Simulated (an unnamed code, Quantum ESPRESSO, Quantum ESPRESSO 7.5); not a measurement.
**1 layers of Ag in Li(100), on the host's sites: ballistic transmission**

Wanted: the transmission near the Fermi level and the conductance of this junction: 1 layers of Ag in Li(100), on the host's sites.

Program: Quantum ESPRESSO 7.5. Level of theory: plane-wave DFT, PBEsol, GBRV ultrasoft pseudopotentials (cross-check by the unnamed code with PAW datasets). Results are calculated unless marked as measured.

## 1. Set-up

The cell holds 18 atoms: 17 Li and 1 Ag. Its edges and angles: a = 3.440 Å, b = 3.440 Å, c = 30.750 Å, α = 90.0°, β = 90.0°, γ = 90.0°. It derives from Li. Regions: left lead, 8 atoms (8 Li); channel, 2 atoms (1 Ag and 1 Li); right lead, 8 atoms (8 Li). The structure is stacked along c, and the current runs across the ab planes.

## 2. Self-consistent run

One periodic cell holds a stretch of lead, the junction and more lead; the atoms stay as built.

Contents of scf.in:

```
&control
  prefix = 'scf'
  outdir = './out'
  pseudo_dir = './pseudo'
  calculation = 'scf'
  tprnfor = .true.
/
&system
  ibrav = 0
  nat = 18
  ntyp = 2
  ecutwfc = 40
  ecutrho = 200
  occupations = 'smearing'
  smearing = 'mv'
  degauss = 0.01
/
&electrons
  conv_thr = 1e-07
  mixing_beta = 0.25
  electron_maxstep = 120
  mixing_mode = 'local-TF'
/
ATOMIC_SPECIES
  Li  6.9400  li_pbesol_v1.4.uspp.F.UPF
  Ag  107.8682  ag_pbesol_v1.4.uspp.F.UPF
CELL_PARAMETERS angstrom
  3.44000000000000 0.00000000000000 0.00000000000000
  0.00000000000000 3.44000000000000 0.00000000000000
  0.00000000000000 0.00000000000000 30.74996685285965
ATOMIC_POSITIONS crystal
  Li  0.000000000000 0.000000000000 0.000000000000
  Li  0.500000000000 0.500000000000 0.055935019645
  Li  0.000000000000 0.000000000000 0.111870039290
  Li  0.500000000000 0.500000000000 0.167805058935
  Li  0.000000000000 0.000000000000 0.223740078580
  Li  0.500000000000 0.500000000000 0.279675098225
  Li  0.000000000000 0.000000000000 0.335610117870
  Li  0.500000000000 0.500000000000 0.391545137516
  Ag  0.000000000000 0.000000000000 0.444064980355
  Li  0.500000000000 0.500000000000 0.496584823194
  Li  0.000000000000 0.000000000000 0.552519842839
  Li  0.500000000000 0.500000000000 0.608454862485
  Li  0.000000000000 0.000000000000 0.664389882130
  Li  0.500000000000 0.500000000000 0.720324901775
  Li  0.000000000000 0.000000000000 0.776259921420
  Li  0.500000000000 0.500000000000 0.832194941065
  Li  0.000000000000 0.000000000000 0.888129960710
  Li  0.500000000000 0.500000000000 0.944064980355
K_POINTS automatic
  7 7 1 0 0 0
```

Launch:

```
$ OMP_NUM_THREADS=1 mpirun -n 2 pw.x -nk 2 -in scf.in > scf.out
```

What it wrote:

```text
Program PWSCF v.7.5 starts
[citation notice left out]

     Parallel version (MPI & OpenMP), running on       2 processor cores
     Number of MPI processes:                 2
     Threads/MPI process:                     1

     MPI processes distributed on     1 nodes
[...]
Current dimensions of program PWSCF are:
     Max number of different atomic species (ntypx) = 10
     Max number of k-points (npk) =  40000
     Max angular momentum in pseudopotentials (lmaxx) =  4
     Message from routine setup:
     using ibrav=0 with symmetry is DISCOURAGED, use correct ibrav instead

     K-points division:     npool     =       2
     Subspace diagonalization in iterative solution of the eigenvalue problem:
     a serial algorithm will be used

     G-vector sticks info
     --------------------
     sticks:   dense  smooth     PW     G-vecs:    dense   smooth      PW
     Sum         673     545    161               117445    83993   13623

     Using Slab Decomposition

     bravais-lattice index     =            0
     lattice parameter (alat)  =       6.5007  a.u.
     unit-cell volume          =    2455.6029 (a.u.)^3
     number of atoms/cell      =           18
     number of atomic types    =            2
     number of electrons       =        70.00
     number of Kohn-Sham states=           42
     kinetic-energy cutoff     =      40.0000  Ry
     charge density cutoff     =     200.0000  Ry
     scf convergence threshold =      1.0E-07
     mixing beta               =       0.2500
     number of iterations used =            8  local-TF  mixing
     Exchange-correlation= SLA  PW   PSX  PSC
                           (   1   4  10   8   0   0   0)

     celldm(1)=   6.500658  celldm(2)=   0.000000  celldm(3)=   0.000000
     celldm(4)=   0.000000  celldm(5)=   0.000000  celldm(6)=   0.000000

     crystal axes: (cart. coord. in units of alat)
               a(1) = (   1.000000   0.000000   0.000000 )
               a(2) = (   0.000000   1.000000   0.000000 )
               a(3) = (   0.000000   0.000000   8.938944 )

     reciprocal axes: (cart. coord. in units 2 pi/alat)
               b(1) = (  1.000000  0.000000  0.000000 )
               b(2) = (  0.000000  1.000000  0.000000 )
               b(3) = (  0.000000  0.000000  0.111870 )

     PseudoPot. # 1 for Li read from file:
     ./pseudo/li_pbesol_v1.4.uspp.F.UPF
     Pseudo is Ultrasoft, Zval =  3.0
     Generated by new atomic code, or converted to UPF format
     Using radial grid of  751 points,  5 beta functions with:
                l(1) =   0
                l(2) =   0
                l(3) =   0
                l(4) =   1
                l(5) =   1
     Q(r) pseudized with 10 coefficients,  rinner =    1.150   1.150   1.150

     PseudoPot. # 2 for Ag read from file:
     ./pseudo/ag_pbesol_v1.4.uspp.F.UPF
     Pseudo is Ultrasoft + core correction, Zval = 19.0
     Generated by new atomic code, or converted to UPF format
     Using radial grid of  887 points,  6 beta functions with:
                l(1) =   0
                l(2) =   0
                l(3) =   1
                l(4) =   1
                l(5) =   2
                l(6) =   2
     Q(r) pseudized with  6 coefficients,  rinner =    1.300   1.300   1.300
                                                       1.300   1.300

     atomic species   valence    mass     pseudopotential
     Li                3.00     6.94000     Li( 1.00)
     Ag               19.00   107.86820     Ag( 1.00)

      8 Sym. Ops. (no inversion) found

   Cartesian axes

     site n.     atom                  positions (alat units)
         1        Li     tau(   1) = (   0.0000000   0.0000000   0.0000000  )
         2        Li     tau(   2) = (   0.5000000   0.5000000   0.5000000  )
         3        Li     tau(   3) = (   0.0000000   0.0000000   1.0000000  )
         4        Li     tau(   4) = (   0.5000000   0.5000000   1.5000000  )
         5        Li     tau(   5) = (   0.0000000   0.0000000   2.0000000  )
         6        Li     tau(   6) = (   0.5000000   0.5000000   2.5000000  )
         7        Li     tau(   7) = (   0.0000000   0.0000000   3.0000000  )
         8        Li     tau(   8) = (   0.5000000   0.5000000   3.5000000  )
         9        Ag     tau(   9) = (   0.0000000   0.0000000   3.9694719  )
        10        Li     tau(  10) = (   0.5000000   0.5000000   4.4389439  )
        11        Li     tau(  11) = (   0.0000000   0.0000000   4.9389439  )
        12        Li     tau(  12) = (   0.5000000   0.5000000   5.4389439  )
        13        Li     tau(  13) = (   0.0000000   0.0000000   5.9389439  )
        14        Li     tau(  14) = (   0.5000000   0.5000000   6.4389439  )
        15        Li     tau(  15) = (   0.0000000   0.0000000   6.9389439  )
        16        Li     tau(  16) = (   0.5000000   0.5000000   7.4389439  )
        17        Li     tau(  17) = (   0.0000000   0.0000000   7.9389439  )
        18        Li     tau(  18) = (   0.5000000   0.5000000   8.4389439  )

     number of k points=    10  Marzari-Vanderbilt smearing, width (Ry)=  0.0100
                       cart. coord. in units 2pi/alat
        k(    1) = (   0.0000000   0.0000000   0.0000000), wk =   0.0408163
        k(    2) = (   0.0000000   0.1428571   0.0000000), wk =   0.1632653
        k(    3) = (   0.0000000   0.2857143   0.0000000), wk =   0.1632653
        k(    4) = (   0.0000000   0.4285714   0.0000000), wk =   0.1632653
        k(    5) = (   0.1428571   0.1428571   0.0000000), wk =   0.1632653
        k(    6) = (   0.1428571   0.2857143   0.0000000), wk =   0.3265306
        k(    7) = (   0.1428571   0.4285714   0.0000000), wk =   0.3265306
        k(    8) = (   0.2857143   0.2857143   0.0000000), wk =   0.1632653
        k(    9) = (   0.2857143   0.4285714   0.0000000), wk =   0.3265306
        k(   10) = (   0.4285714   0.4285714   0.0000000), wk =   0.1632653

     Dense  grid:   117445 G-vectors     FFT dimensions: (  30,  30, 270)

     Smooth grid:    83993 G-vectors     FFT dimensions: (  27,  27, 240)

     Estimated max dynamical RAM per process >     350.36 MB

     Estimated total dynamical RAM >     672.05 MB

     Initial potential from superposition of free atoms

     starting charge      61.8362, renormalised to      70.0000
     Starting wfcs are   98 randomized atomic wfcs

     total cpu time spent up to now is        8.4 secs

     per-process dynamical memory:   121.0 Mb

     Self-consistent Calculation

     iteration #  1     ecut=    40.00 Ry     beta= 0.25
     Davidson diagonalization with overlap
[...]
total energy              =    -531.77704341 Ry
     estimated scf accuracy    <    2444.19807736 Ry

     iteration # 11     ecut=    40.00 Ry     beta= 0.25
[...]
negative rho (up, down):  2.280E+00 0.000E+00

[...]
total energy              =    -560.87314871 Ry
     estimated scf accuracy    <     523.20663605 Ry

     iteration # 12     ecut=    40.00 Ry     beta= 0.25
[...]
negative rho (up, down):  1.133E-01 0.000E+00

[...]
total energy              =    -558.38442879 Ry
     estimated scf accuracy    <     678.27048598 Ry

[... 81 further iterations ...]
     iteration # 94     ecut=    40.00 Ry     beta= 0.25
[...]
total energy              =    -539.84642231 Ry
     estimated scf accuracy    <       0.00115104 Ry

     iteration # 95     ecut=    40.00 Ry     beta= 0.25
[...]
total energy              =    -539.84636330 Ry
     estimated scf accuracy    <       0.00027025 Ry

     iteration # 96     ecut=    40.00 Ry     beta= 0.25
[...]
total energy              =    -539.84641263 Ry
     estimated scf accuracy    <       0.00030307 Ry

     iteration # 97     ecut=    40.00 Ry     beta= 0.25
[...]
total energy              =    -539.84639595 Ry
     estimated scf accuracy    <       0.00008032 Ry

     iteration # 98     ecut=    40.00 Ry     beta= 0.25
[...]
total energy              =    -539.84641533 Ry
     estimated scf accuracy    <       0.00007847 Ry

     iteration # 99     ecut=    40.00 Ry     beta= 0.25
[...]
total energy              =    -539.84640885 Ry
     estimated scf accuracy    <       0.00002699 Ry

     iteration #100     ecut=    40.00 Ry     beta= 0.25
[...]
total energy              =    -539.84641310 Ry
     estimated scf accuracy    <       0.00000138 Ry

     iteration #101     ecut=    40.00 Ry     beta= 0.25
[...]
total energy              =    -539.84641349 Ry
     estimated scf accuracy    <       0.00000068 Ry

     iteration #102     ecut=    40.00 Ry     beta= 0.25
[...]
total energy              =    -539.84641334 Ry
     estimated scf accuracy    <       0.00000045 Ry

     iteration #103     ecut=    40.00 Ry     beta= 0.25
[...]
End of self-consistent calculation

          k = 0.0000 0.0000 0.0000 ( 10581 PWs)   bands (ev):

   -90.1230 -53.6300 -53.6045 -53.6045 -44.3444 -44.3444 -44.3148 -44.3148
   -44.3111 -44.3080 -44.2939 -44.2924 -44.2887 -44.2882 -44.2763 -44.2763
   -44.2675 -44.2601 -44.2601 -44.1069 -44.1050  -3.2719  -2.9815  -2.6418
    -2.3497  -2.3497  -2.1520  -1.8601  -1.7876  -1.5501  -1.4347  -0.9368
    -0.8467  -0.0591   0.0016   1.0948   1.1088   2.4894   2.5155   4.1457
     4.1791   5.9855

          k = 0.0000 0.1429 0.0000 ( 10555 PWs)   bands (ev):

   -90.1230 -53.6299 -53.6061 -53.6043 -44.3438 -44.3438 -44.3137 -44.3137
   -44.3096 -44.3068 -44.2935 -44.2922 -44.2887 -44.2884 -44.2766 -44.2766
   -44.2680 -44.2606 -44.2606 -44.1066 -44.1048  -3.0958  -2.8626  -2.5596
    -2.4611  -2.3387  -2.2146  -1.6676  -1.5914  -1.3603  -1.2344  -0.7507
    -0.6462   0.1203   0.1952   1.2602   1.2856   2.6279   2.6494   4.1657
     4.2138   5.2671

          k = 0.0000 0.2857 0.0000 ( 10489 PWs)   bands (ev):

   -90.1228 -53.6296 -53.6098 -53.6039 -44.3425 -44.3425 -44.3110 -44.3109
   -44.3057 -44.3038 -44.2929 -44.2923 -44.2887 -44.2886 -44.2774 -44.2773
   -44.2691 -44.2617 -44.2617 -44.1060 -44.1043  -2.9664  -2.6692  -2.5708
    -2.3500  -2.3136  -1.9337  -1.0849  -1.0067  -0.7834  -0.6483  -0.1892
    -0.0681   0.6457   0.7382   1.6926   1.7282   2.7526   2.7664   3.1060
     3.1699   3.1851

          k = 0.0000 0.4286 0.0000 ( 10503 PWs)   bands (ev):

   -90.1227 -53.6294 -53.6128 -53.6038 -44.3415 -44.3415 -44.3086 -44.3085
   -44.3015 -44.3005 -44.2935 -44.2934 -44.2887 -44.2887 -44.2780 -44.2779
   -44.2700 -44.2628 -44.2628 -44.1055 -44.1039  -2.9077  -2.8123  -2.4659
    -2.4538  -2.2935  -0.6112  -0.0993  -0.0244   0.1923   0.3193   0.7296
     0.8503   1.2018   1.3145   1.3679   1.4692   1.5009   1.6288   1.6618
     1.9731   1.9916

          k = 0.1429 0.1429 0.0000 ( 10555 PWs)   bands (ev):

   -90.1229 -53.6298 -53.6060 -53.6060 -44.3433 -44.3433 -44.3127 -44.3126
   -44.3082 -44.3057 -44.2931 -44.2921 -44.2886 -44.2884 -44.2768 -44.2768
   -44.2683 -44.2609 -44.2609 -44.1063 -44.1046  -2.8733  -2.8269  -2.4707
    -2.4681  -2.4292  -2.2563  -1.4751  -1.3964  -1.1689  -1.0349  -0.5614
    -0.4442   0.3055   0.3943   1.4370   1.4745   2.7969   2.8109   4.3148
     4.3640   5.0552

          k = 0.1429 0.2857 0.0000 ( 10507 PWs)   bands (ev):

   -90.1228 -53.6295 -53.6097 -53.6057 -44.3421 -44.3421 -44.3103 -44.3103
   -44.3047 -44.3030 -44.2927 -44.2923 -44.2885 -44.2885 -44.2773 -44.2773
   -44.2691 -44.2618 -44.2618 -44.1057 -44.1040  -2.7866  -2.6596  -2.5506
    -2.4671  -2.4201  -1.7299  -0.8936  -0.8131  -0.5897  -0.4484   0.0081
     0.1403   0.8477   0.9544   1.9053   1.9557   3.0068   3.0109   3.2214
     3.3058   3.3514

[...]
the Fermi energy is     1.6488 ev

!    total energy              =    -539.84641336 Ry
     estimated scf accuracy    <       0.00000010 Ry
     smearing contrib. (-TS)   =       0.00076413 Ry
     internal energy E=F+TS    =    -539.84717749 Ry

     The total energy is F=E-TS. E is the sum of the following terms:
     one-electron contribution =   -1038.65124296 Ry
     hartree contribution      =     499.00137961 Ry
     xc contribution           =     -84.29884433 Ry
     ewald contribution        =      84.10153018 Ry

     convergence has been achieved in 103 iterations

     Forces acting on atoms (cartesian axes, Ry/au):

     atom    1 type  1   force =     0.00000000    0.00000000   -0.00051071
     atom    2 type  1   force =     0.00000000    0.00000000    0.00081778
     atom    3 type  1   force =     0.00000000    0.00000000   -0.00003257
     atom    4 type  1   force =     0.00000000    0.00000000   -0.00075270
     atom    5 type  1   force =     0.00000000    0.00000000   -0.00027042
     atom    6 type  1   force =     0.00000000    0.00000000   -0.00026146
     atom    7 type  1   force =     0.00000000    0.00000000    0.00336934
     atom    8 type  1   force =     0.00000000    0.00000000    0.01601469
     atom    9 type  2   force =     0.00000000    0.00000000    0.00012770
     atom   10 type  1   force =     0.00000000    0.00000000   -0.01602937
     atom   11 type  1   force =     0.00000000    0.00000000   -0.00336041
     atom   12 type  1   force =     0.00000000    0.00000000    0.00024374
     atom   13 type  1   force =     0.00000000    0.00000000    0.00023774
     atom   14 type  1   force =     0.00000000    0.00000000    0.00072554
     atom   15 type  1   force =     0.00000000    0.00000000    0.00002384
     atom   16 type  1   force =     0.00000000    0.00000000   -0.00084700
     atom   17 type  1   force =     0.00000000    0.00000000    0.00050570
     atom   18 type  1   force =     0.00000000    0.00000000   -0.00000141

     Total force =     0.023223     Total SCF correction =     0.000366

[...]
=------------------------------------------------------------------------------=
   JOB DONE.
=------------------------------------------------------------------------------=
```

Wall time 27 min (2 MPI ranks of Arm Neoverse N1, shared host); peak memory 0.7 GiB.

Read from the output:

```
free energy  : -7344.9846 eV
Fermi energy : 1.649 eV
```

The run needed 103 iterations to bring the estimated error under 1e-07 Ry; the largest force on any atom, held or free, is 0.41 eV/Å.

(Continued in part 2 of 4.)

[Logs are printed without paths, hosts, clocks, repeated set-up lines and the standing remarks that a program may print on its own settings, such as how far it seeks lower states.]

[Hosts, paths, dates, database ids (printed as entryN), source tags and the programs' standing remarks are cut or masked in the printed files.]

[Maps of the electrostatic potential energy from the unnamed code leave out the sawtooth potential of an applied field or a dipole correction, so their vacuum need not be flat; planar profiles and work functions include it.]
